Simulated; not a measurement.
# Scatterers in a linear Sr-Cd chain, part 2 of 3

Which defect blocks the current most, and in which spin?

DFT PBE, plane waves, PAW; relaxation of a chain's period (the session's first sound run).

So far. Step 2 (Relaxing the period): The cell's length comes to 7.374 Å with no moment. That is +12 % against the start, more than a small adjustment.

## 3. Bands of the perfect wire

This step: DFT PBE, plane waves, PAW; channels and complex bands of a perfect chain.

At the relaxed period the Bloch states of the perfect chain are found at each energy: those that move forward count the open channels, and those that decay describe how a disturbance dies away inside the wire itself. An energy step of 0.035 eV is under the 0.039 eV that the program asks for its thermal average at 300 K.

The input, input.yaml:

```yaml
crystal:
  lattice:
    - [7.5, 0.0, 0.0]
    - [0.0, 7.5, 0.0]
    - [0.0, 0.0, 7.3744291361]
  atoms:
    - { symbol: Sr, position: [0.5, 0.5, 0.0] }
    - { symbol: Cd, position: [0.5, 0.5, 0.5] }
kpoints:
  mp_grid: { grid: [1, 1, 11] }
scf:
  occupations: { method: fermi_dirac, width: 0.05 }
hamiltonian:
  xc: pbe
output:
  transmission:
    e_range: [-2, 2]
    de: 0.035
    kmesh: [1, 1]
    reduced_basis: true
    leads: [[0, 0]]
```

Command:

```
$ dft run input.yaml --threads 4 --pin off --max-ram 8192MiB --backend cpu --events-out ev --progress --plain --runs-dir out
```

Numbers of over 12 decimals in the logs are rounded to 6 here.

The program printed:

```text
[...]
Crystal: 2 atoms, lattice volume = 414.812 Å³
Basis set: ecut = 420 eV, 8161 PW (Γ)
Bands: 19, of which v1, the nominal top of the filled ones, is band 15 counted from 1 (14 counted from 0)
Symmetry: 16 space group operations
[...]
k-points: 6 of 11
[...]
SCF iter   1: F=—  HF=-11797.109909 eV  |F-HF|=—  |Δ(HF+E_count)|=         —  Δρ=2.11e-3  dr2=1.09e-1  ethr=1.77e-3  ⟨swp⟩=8.7  Hψ=690  notcnv=0
[...]
SCF iter   7: F=-11797.110538 eV  HF=-11797.110538 eV  |F-HF|=6.34e-9  |Δ(HF+E_count)|=   4.23e-7  Δρ=1.04e-6  dr2=3.99e-9  ethr=3.33e-10  ⟨swp⟩=7.0  Hψ=447  notcnv=0
SCF 1 converged in 7 iterations: F = -11797.110538 eV  dr2 = 3.99e-9
[...]
transmission: 10 of 60 steps passed
transmission: 20 of 60 steps passed
[...]
transmission: 60 of 60 steps passed
Second SCF, for the conductance: iteration 1, dr2 6.621e-8 eV
Second SCF, for the conductance: iteration 2, dr2 3.477e-8 eV
Second SCF, for the conductance: iteration 3, dr2 4.513e-9 eV
transmission: 10 of 60 steps passed
transmission: 20 of 60 steps passed
[...]
transmission: 60 of 60 steps passed
SCF converged after 7 iterations
Free energy (F): -11797.110538 eV
[...]
Internal energy: -11797.110167 eV  (E = F + TS)
E sigma→0 (E₀):  -11797.110353 eV
Entropy (-TS):   -0.000371 eV (-0.185 meV/atom)
Fermi energy:    -0.527971 eV
[...]
--- Band table (eV; the first three rows and the last of 6) ---
  k-point 0: bands = [... 11 lower, -9.7260, -9.7260, -4.2546, -0.8329, -0.1922, 0.4191, 0.4191, 0.6073]
  k-point 1: bands = [... 11 lower, -9.7260, -9.7260, -4.2357, -0.9648, -0.1484, 0.3795, 0.3795, 0.6116]
  k-point 2: bands = [... 11 lower, -9.7257, -9.7257, -4.1822, -1.2514, -0.0747, 0.2963, 0.2963, 0.6234]
  k-point 5: bands = [... 11 lower, -9.7250, -9.7250, -3.9666, -1.9683, 0.0717, 0.1180, 0.1180, 0.6634]
--- Transmission ---
  basis      : 497 plane waves across, 10 finite elements along
  points     : 1, standing for a mesh of 1 x 1
  filling    : by a second SCF (3 iterations) under fermi_dirac of width 0.025852 eV on a mesh of 1 x 1 x 22, whose Fermi level is -0.520085 eV
  energies   : 115 from -2.000000 to 1.990000 eV about the Fermi level, 0.035000 eV apart; the leads are filled to 0.000000 eV, and channels, transmission and decay are at -0.005000 eV
  crystal 0  : Sr1Cd1, at the sites [0, 0], period 7.3744 Å: whole cells are its period
    offset         : up to 0.0000 Å between an atom of the period and one for which it stands
    filled         : 0.2 meV over the level at which it is neutral
    channels       : 0.000000e0 a spin
    conductance    : 1.1967e9 S/m² at 300 K; may be off by some 0.4 % by where its bands' edges are placed, 0.2 % from the distance to neutral
    slowest decay  : 0.0924 /Å at (0.0000, 0.0000)
```

Elapsed: 34 s, on 4 threads of Intel Xeon Platinum 8375C at 2.90GHz (Ice Lake), shared host; peak memory 0.72 GiB; 2 min of CPU time.

The column dr2 measures how far the density is from self-consistency, as an energy; F and HF (Harris–Foulkes) agree once it is small.

Numbers from this step:

| Item | Value |
| --- | --- |
| energy at zero smearing | -11797.1104 eV |
| channels at the energy nearest the Fermi level, one spin | 0 |
| conductance of the lead as this run defines it | 8.69e-6 G₀ |
| slowest decay in the lead at the energy nearest the Fermi level | 0.0924 Å⁻¹ |
| band gap | 0.6407 eV |

The open channels of the lead, one spin by energy, zero at the Fermi level:

energy (eV), open channels of the lead, one spin and a bar:
```
    -2.00       0.00 
    -1.90       0.00 
    -1.79       0.00 
    -1.69       0.00 
    -1.58       0.00 
    -1.48       0.00 
    -1.37       1.00 ###############
    -1.23       1.00 ###############
    -1.12       1.00 ###############
    -1.02       1.00 ###############
    -0.92       1.00 ###############
    -0.81       1.00 ###############
    -0.70       1.00 ###############
    -0.60       1.00 ###############
    -0.49       1.00 ###############
    -0.39       1.00 ###############
    -0.28       0.00 
    -0.18       0.00 
    -0.07       0.00 
    -0.01       0.00 
     0.07       0.00 
     0.17       0.00 
     0.28       0.00 
     0.38       1.00 ###############
     0.48       1.00 ###############
     0.59       1.00 ###############
     0.69       2.00 ##############################
     0.80       2.00 ##############################
     0.91       2.00 ##############################
     1.01       0.00 
     1.11       0.00 
     1.22       0.00 
     1.36       0.00 
     1.47       0.00 
     1.57       2.00 ##############################
     1.68       2.00 ##############################
     1.78       2.00 ##############################
     1.89       2.00 ##############################
     1.99       2.00 ##############################
```

The slowest values at each energy, most degenerate partners merged, listed up to 1.5 1/Å. The Im kz of the slowest decaying states by energy, zero at the Fermi level:

| energy (eV) | decay 1 (Å⁻¹) | decay 2 (Å⁻¹) | decay 3 (Å⁻¹) | decay 4 (Å⁻¹) |
| --- | --- | --- | --- | --- |
| -2.000 | 0.181 | 0.790 | 0.926 | 1.07 |
| -1.790 | 0.147 | 0.765 | 0.889 | 1.04 |
| -1.615 | 0.103 | 0.743 | 0.857 | 1.01 |
| -1.405 | 0.714 | 0.817 | 0.983 | 1.12 |
| -1.195 | 0.684 | 0.776 | 0.951 | 1.10 |
| -0.985 | 0.651 | 0.732 | 0.917 | 1.07 |
| -0.810 | 0.621 | 0.694 | 0.888 | 1.05 |
| -0.600 | 0.582 | 0.645 | 0.851 | 1.03 |
| -0.390 | 0.538 | 0.591 | 0.812 | 0.999 |
| -0.215 | 0.0598 | 0.496 | 0.541 | 0.777 |
| -0.005 | 0.0924 | 0.438 | 0.472 | 0.732 |
| 0.205 | 0.0875 | 0.367 | 0.387 | 0.681 |
| 0.415 | 0.269 | 0.283 | 0.624 | 0.887 |
| 0.590 | 0.124 | 0.223 | 0.567 | 0.846 |
| 0.800 | 0.200 | 0.232 | 0.479 | 0.791 |
| 1.010 | 0.0882 | 0.189 | 0.280 | 0.331 |
| 1.185 | 0.0162 | 0.123 | 0.181 | 0.295 |
| 1.395 | 0.0873 | 0.169 | 0.296 | 0.350 |
| 1.605 | 0.154 | 0.284 | 0.369 | 0.408 |
| 1.815 | 0.135 | 0.263 | 0.431 | 0.545 |

By hand: a barrier of this wire, of length L, would pass T ∝ exp(−2κL) at this energy; with κ = 0.0924 Å⁻¹ one decade takes ln 10 / (2κ) = 12.5 Å.

At the computed energy nearest the Fermi level there are 0 channels a spin, and the thermal average gives 8.7e-6 G₀; the gap is 0.64 eV.

## 4. Relaxation of the scattering region, 13 atoms

This step: DFT PBE, plane waves, PAW; relaxation of a junction in a chain, ends held.

System of this step: linear Sr-Cd chain, O placed at the side, top site. The cell holds 13 atoms: 6 Sr, 6 Cd and 1 O. Cell: a = 7.500 Å, b = 7.500 Å, c = 44.247 Å, α = 90.0°, β = 90.0°, γ = 90.0°. Regions: held atoms, 12 atoms (6 Sr and 6 Cd); free atoms, 1 atom (1 O). Vacuum lies along a and b. The structure's axis is c.

1 atom at the defect is free to relax, while 12 stay where the perfect chain has them, so that the ends still repeat as a lead.

The input, input.yaml:

```yaml
crystal:
  lattice:
    - [7.5, 0.0, 0.0]
    - [0.0, 7.5, 0.0]
    - [0.0, 0.0, 44.2465748164]
  atoms:
    - { symbol: Sr, position: [0.5, 0.5, 0.0] }
    - { symbol: Cd, position: [0.5, 0.5, 0.083333333] }
    - { symbol: Sr, position: [0.5, 0.5, 0.166666667] }
    - { symbol: Cd, position: [0.5, 0.5, 0.25] }
    - { symbol: Sr, position: [0.5, 0.5, 0.333333333] }
    - { symbol: Cd, position: [0.5, 0.5, 0.416666667] }
    - { symbol: Sr, position: [0.5, 0.5, 0.5] }
    - { symbol: Cd, position: [0.5, 0.5, 0.583333333] }
    - { symbol: Sr, position: [0.5, 0.5, 0.666666667] }
    - { symbol: Cd, position: [0.5, 0.5, 0.75] }
    - { symbol: Sr, position: [0.5, 0.5, 0.833333333] }
    - { symbol: Cd, position: [0.5, 0.5, 0.916666667] }
    - { symbol: O, position: [0.5, 0.83756, 0.5], spin: 0.3 }
magnetization:
  spin_polarized: true
kpoints:
  mp_grid: { grid: [1, 1, 2] }
scf:
  occupations: { method: fermi_dirac, width: 0.05 }
hamiltonian:
  xc: pbe
relax:
  constraints: [{ sites: [0, 1, 2, 3, 4, 5, 6, 7, 8, 9, 10, 11] }]
  f_tol: 0.03
  max_steps: 40
```

The program printed:

```text
[...]
Crystal: 13 atoms, lattice volume = 2488.870 Å³
Basis set: ecut = 420 eV, 48651 PW (Γ), exchange–correlation on 108×108×600 points (8 copies of the dense FFT grid, shifted against one another)
Bands: 112, of which v1, the nominal top of the filled ones, is band 93 counted from 1 (92 counted from 0)
Symmetry: 4 space group operations
[...]
k-points: 2
[...]
Starting moments: Σ|m| = 0.3 μB on 1 of 13 sites
[...]
SCF iter   1: F=—  HF=-71356.208010 eV  |F-HF|=—  |Δ(HF+E_count)|=         —  Δρ=1.33e-2 (↑1.00e-2 ↓1.33e-2)  dr2=3.90e1  dr2_m=6.55e-2  M=0.005 μB ∫|m|=0.051 μB  β_m=0.30  ethr=3.10e-3  ⟨swp⟩=14.5  Hψ=2360  notcnv=0
[...]
spin=Collinear: LDOS preconditioning applied to the charge; magnetization (m = ρ↑ − ρ↓) channel mixes plain (no charge-response kernel on spin).
SCF iter   2: F=—  HF=-71348.990183 eV  |F-HF|=—  |Δ(HF+E_count)|=    7.22e0  Δρ=3.51e-3 (↑3.51e-3 ↓3.41e-3)  dr2=9.19e0  dr2_m=2.28e-2  M=0.005 μB ∫|m|=0.095 μB  β_m=0.30  ethr=3.10e-3  ⟨swp⟩=5.0  Hψ=995  notcnv=0
[...]
SCF iter  56: F=-71347.977258 eV  HF=-71347.977258 eV  |F-HF|=7.65e-7  |Δ(HF+E_count)|=   1.56e-6  Δρ=4.30e-6 (↑5.51e-7 ↓4.30e-6)  dr2=9.35e-7  dr2_m=1.05e-7  M=0.790 μB ∫|m|=0.875 μB  ethr=3.54e-9  ⟨swp⟩=5.0  Hψ=1112  notcnv=0
at 6 of the mixer's solves, the last at iteration 41, it left a direction of its history that read negative out of its fit and stepped the other way along it
SCF 1 converged in 56 iterations: F = -71347.977258 eV  dr2 = 9.35e-7
[...]
relax step   1: F+E_penalty+E_count = -71347.97725765 eV  Δ(F+E_penalty+E_count) = +0.000e0 eV  max|allowed force component| = 2.334e0 eV/Å  Δτ_max = 0.0000 Å  (56 SCF iters, dr2 threshold 2.25e-5 eV, accepted)
[...]
SCF iter  20: F=-71348.458233 eV  HF=-71348.458235 eV  |F-HF|=1.69e-6  |Δ(HF+E_count)|=   1.94e-6  Δρ=6.23e-6 (↑3.38e-6 ↓6.23e-6)  dr2=2.46e-6  dr2_m=1.91e-7  M=0.333 μB ∫|m|=0.485 μB  ethr=6.50e-9  ⟨swp⟩=1.2  Hψ=1061  notcnv=0
SCF 2 converged in 20 iterations: F = -71348.458233 eV  dr2 = 2.46e-6
[...]
relax step   2: F+E_penalty+E_count = -71348.45823332 eV  Δ(F+E_penalty+E_count) = -4.810e-1 eV  max|allowed force component| = 2.522e0 eV/Å  Δτ_max = 0.1950 Å  (20 SCF iters, dr2 threshold 1.00e-4 eV, accepted)
[...]
SCF iter  20: F=-71348.910156 eV  HF=-71348.910157 eV  |F-HF|=1.40e-6  |Δ(HF+E_count)|=   1.99e-6  Δρ=6.15e-6 (↑3.41e-6 ↓6.15e-6)  dr2=2.14e-6  dr2_m=1.49e-7  M=0.090 μB ∫|m|=0.244 μB  ethr=5.90e-9  ⟨swp⟩=1.0  Hψ=1142  notcnv=0
SCF 3 converged in 20 iterations: F = -71348.910156 eV  dr2 = 2.14e-6
relax step   3: F+E_penalty+E_count = -71348.91015551 eV  Δ(F+E_penalty+E_count) = -4.519e-1 eV  max|allowed force component| = 1.934e0 eV/Å  Δτ_max = 0.1950 Å  (20 SCF iters, dr2 threshold 1.00e-4 eV, accepted)
[...]
relax step   4: F+E_penalty+E_count = -71349.09551372 eV  Δ(F+E_penalty+E_count) = -1.854e-1 eV  max|allowed force component| = 4.400e-1 eV/Å  Δτ_max = 0.1950 Å  (26 SCF iters, dr2 threshold 1.00e-4 eV, accepted)
[...]
relax step   5: F+E_penalty+E_count = -71349.10083822 eV  Δ(F+E_penalty+E_count) = -5.324e-3 eV  max|allowed force component| = 3.442e-2 eV/Å  Δτ_max = 0.0268 Å  (11 SCF iters, dr2 threshold 1.21e-5 eV, accepted)
SCF iter   1: F=—  HF=-71349.102121 eV  |F-HF|=—  |Δ(HF+E_count)|=         —  Δρ=4.82e-5 (↑1.62e-5 ↓4.82e-5)  dr2=1.73e-4  dr2_m=1.00e-5  M=0.088 μB ∫|m|=0.138 μB  β_m=0.30  ethr=9.26e-7  ⟨swp⟩=2.0  Hψ=740  notcnv=0
[...]
SCF iter  10: F=-71349.100873 eV  HF=-71349.100873 eV  |F-HF|=1.05e-9  |Δ(HF+E_count)|=   1.76e-9  Δρ=1.75e-7 (↑6.18e-8 ↓1.75e-7)  dr2=1.69e-9  dr2_m=1.85e-10  M=0.090 μB ∫|m|=0.140 μB  ethr=2.87e-12  ⟨swp⟩=1.0  Hψ=1110  notcnv=0
SCF 6 converged in 10 iterations: F = -71349.100873 eV  dr2 = 1.69e-9
relax step   6: F+E_penalty+E_count = -71349.10087299 eV  Δ(F+E_penalty+E_count) = -3.478e-5 eV  max|allowed force component| = 1.645e-6 eV/Å  Δτ_max = 0.0020 Å  (10 SCF iters, accepted)
SCF converged after 10 iterations
Magnetization: 0.0902 μB (93.0451 up, 92.9549 down)
Absolute magnetization: 0.1402 μB (∫|ρ↑−ρ↓|, with the PAW one-centre terms)
[...]
Per-site moments (μB) at R_I (Å): [(-2.9126525261128123e-5, 1.520976), (-4.574788295226133e-5, 1.520976), (-7.930180816927471e-5, 1.520976), (-0.000187474, 1.520976), (-0.000412665, 1.520976), (-0.00143649, 1.520976), (0.00454128, 0.813242), (-0.00143649, 1.520976), (-0.000412665, 1.520976), (-0.000187474, 1.520976), (-7.930180816924784e-5, 1.520976), (-4.574788295245331e-5, 1.520976), (0.086572, 0.813242)]
Free energy (F): -71349.100873 eV
[...]
Internal energy: -71349.063451 eV  (E = F + TS)
E sigma→0 (E₀):  -71349.082162 eV
Entropy (-TS):   -0.037422 eV (-2.879 meV/atom)
Fermi energy:    -0.532559 eV
[...]
--- Forces (eV/Å), atoms counted from 1 ---
  atom   1  Sr     0.00000000     0.00000149     0.00000000
  atom   2  Cd    -0.00000000    -0.00000807     0.00107833
  atom   3  Sr     0.00000000    -0.00001875    -0.00405152
  atom   4  Cd     0.00000000     0.00029044     0.00544366
  atom   5  Sr     0.00000000     0.00235738    -0.03967979
  atom   6  Cd     0.00000000     0.04680135     0.15245318
  atom   7  Sr     0.00000000    -0.09801261     0.00000000
  atom   8  Cd     0.00000000     0.04680135    -0.15245318
  atom   9  Sr     0.00000000     0.00235738     0.03967979
  atom  10  Cd     0.00000000     0.00029044    -0.00544366
  atom  11  Sr     0.00000000    -0.00001875     0.00405152
  atom  12  Cd    -0.00000000    -0.00000807    -0.00107833
  atom  13  O      0.00000000     0.00000165     0.00000000
  max |Σ_I F_I| component: 8.35e-4 eV/Å
--- Relaxed structure (6 steps of the walk, 6 accepted, 0 SCFs on fresh bases) ---
  F+E_penalty+E_count = -71349.10087299 eV   max|allowed force component| = 1.645e-6 eV/Å
  atoms:
    - { symbol: Sr, position: [0.5, 0.5, 0.0] }
    - { symbol: Cd, position: [0.5, 0.5, 0.083333] }
    - { symbol: Sr, position: [0.5, 0.5, 0.166666667] }
    - { symbol: Cd, position: [0.5, 0.5, 0.250000] }
    - { symbol: Sr, position: [0.5, 0.5, 0.333333] }
    - { symbol: Cd, position: [0.5, 0.5, 0.416667] }
    - { symbol: Sr, position: [0.5, 0.5, 0.500000] }
    - { symbol: Cd, position: [0.5, 0.5, 0.583333333] }
    - { symbol: Sr, position: [0.5, 0.5, 0.666667] }
    - { symbol: Cd, position: [0.5, 0.5, 0.750000] }
    - { symbol: Sr, position: [0.5, 0.5, 0.833333333] }
    - { symbol: Cd, position: [0.5, 0.5, 0.916667] }
    - { symbol: O, position: [0.5, 0.762866, 0.500000] }
```

It took 3 min on 4 threads; peak memory 4.5 GiB.

The steps of the relaxation:

| step | energy less that of the first step (eV) | largest force component (eV/Å) |
| --- | --- | --- |
| 1 | 0.0000 | 2.3344 |
| 2 | -0.4810 | 2.5224 |
| 3 | -0.9329 | 1.9337 |
| 4 | -1.1183 | 0.4400 |
| 5 | -1.1236 | 0.0344 |
| 6 | -1.1236 | 0.0000 |

Forces are held to the 4 operations that the run works with; a distortion that breaks them can't arise in this run.

The atoms that moved most (Å):

| atom | dx | dy | dz | length |
| --- | --- | --- | --- | --- |
| O13 | 0.000 | -0.560 | 0.000 | 0.560 |

Final coordinates:

```xyz
13
Lattice="7.5000 0.0000 0.0000 0.0000 7.5000 0.0000 0.0000 0.0000 44.2466" Properties=species:S:1:pos:R:3
Sr    3.7500    3.7500    0.0000
Cd    3.7500    3.7500    3.6872
Sr    3.7500    3.7500    7.3744
Cd    3.7500    3.7500   11.0616
Sr    3.7500    3.7500   14.7489
Cd    3.7500    3.7500   18.4361
Sr    3.7500    3.7500   22.1233
Cd    3.7500    3.7500   25.8105
Sr    3.7500    3.7500   29.4977
Cd    3.7500    3.7500   33.1849
Sr    3.7500    3.7500   36.8721
Cd    3.7500    3.7500   40.5594
O     3.7500    5.7215   22.1233
```

This step gave:

- energy at zero smearing: -71349.0822 eV
- total moment: 0.09015 μB
- absolute moment: 0.1402 μB

The largest force component on a free atom ends at 0.000 eV/Å, under the limit of 0.03. O ends nearest to Sr at 1.97 Å.

(Part 2 of 3 ends here.)

[Logs are printed without paths, hosts, clocks, repeated set-up lines and the standing remarks that a program may print on its own settings, such as how far it seeks lower states.]

[Hosts, paths, dates, database ids (printed as entryN), source tags and the programs' standing remarks are cut or masked in the printed files.]
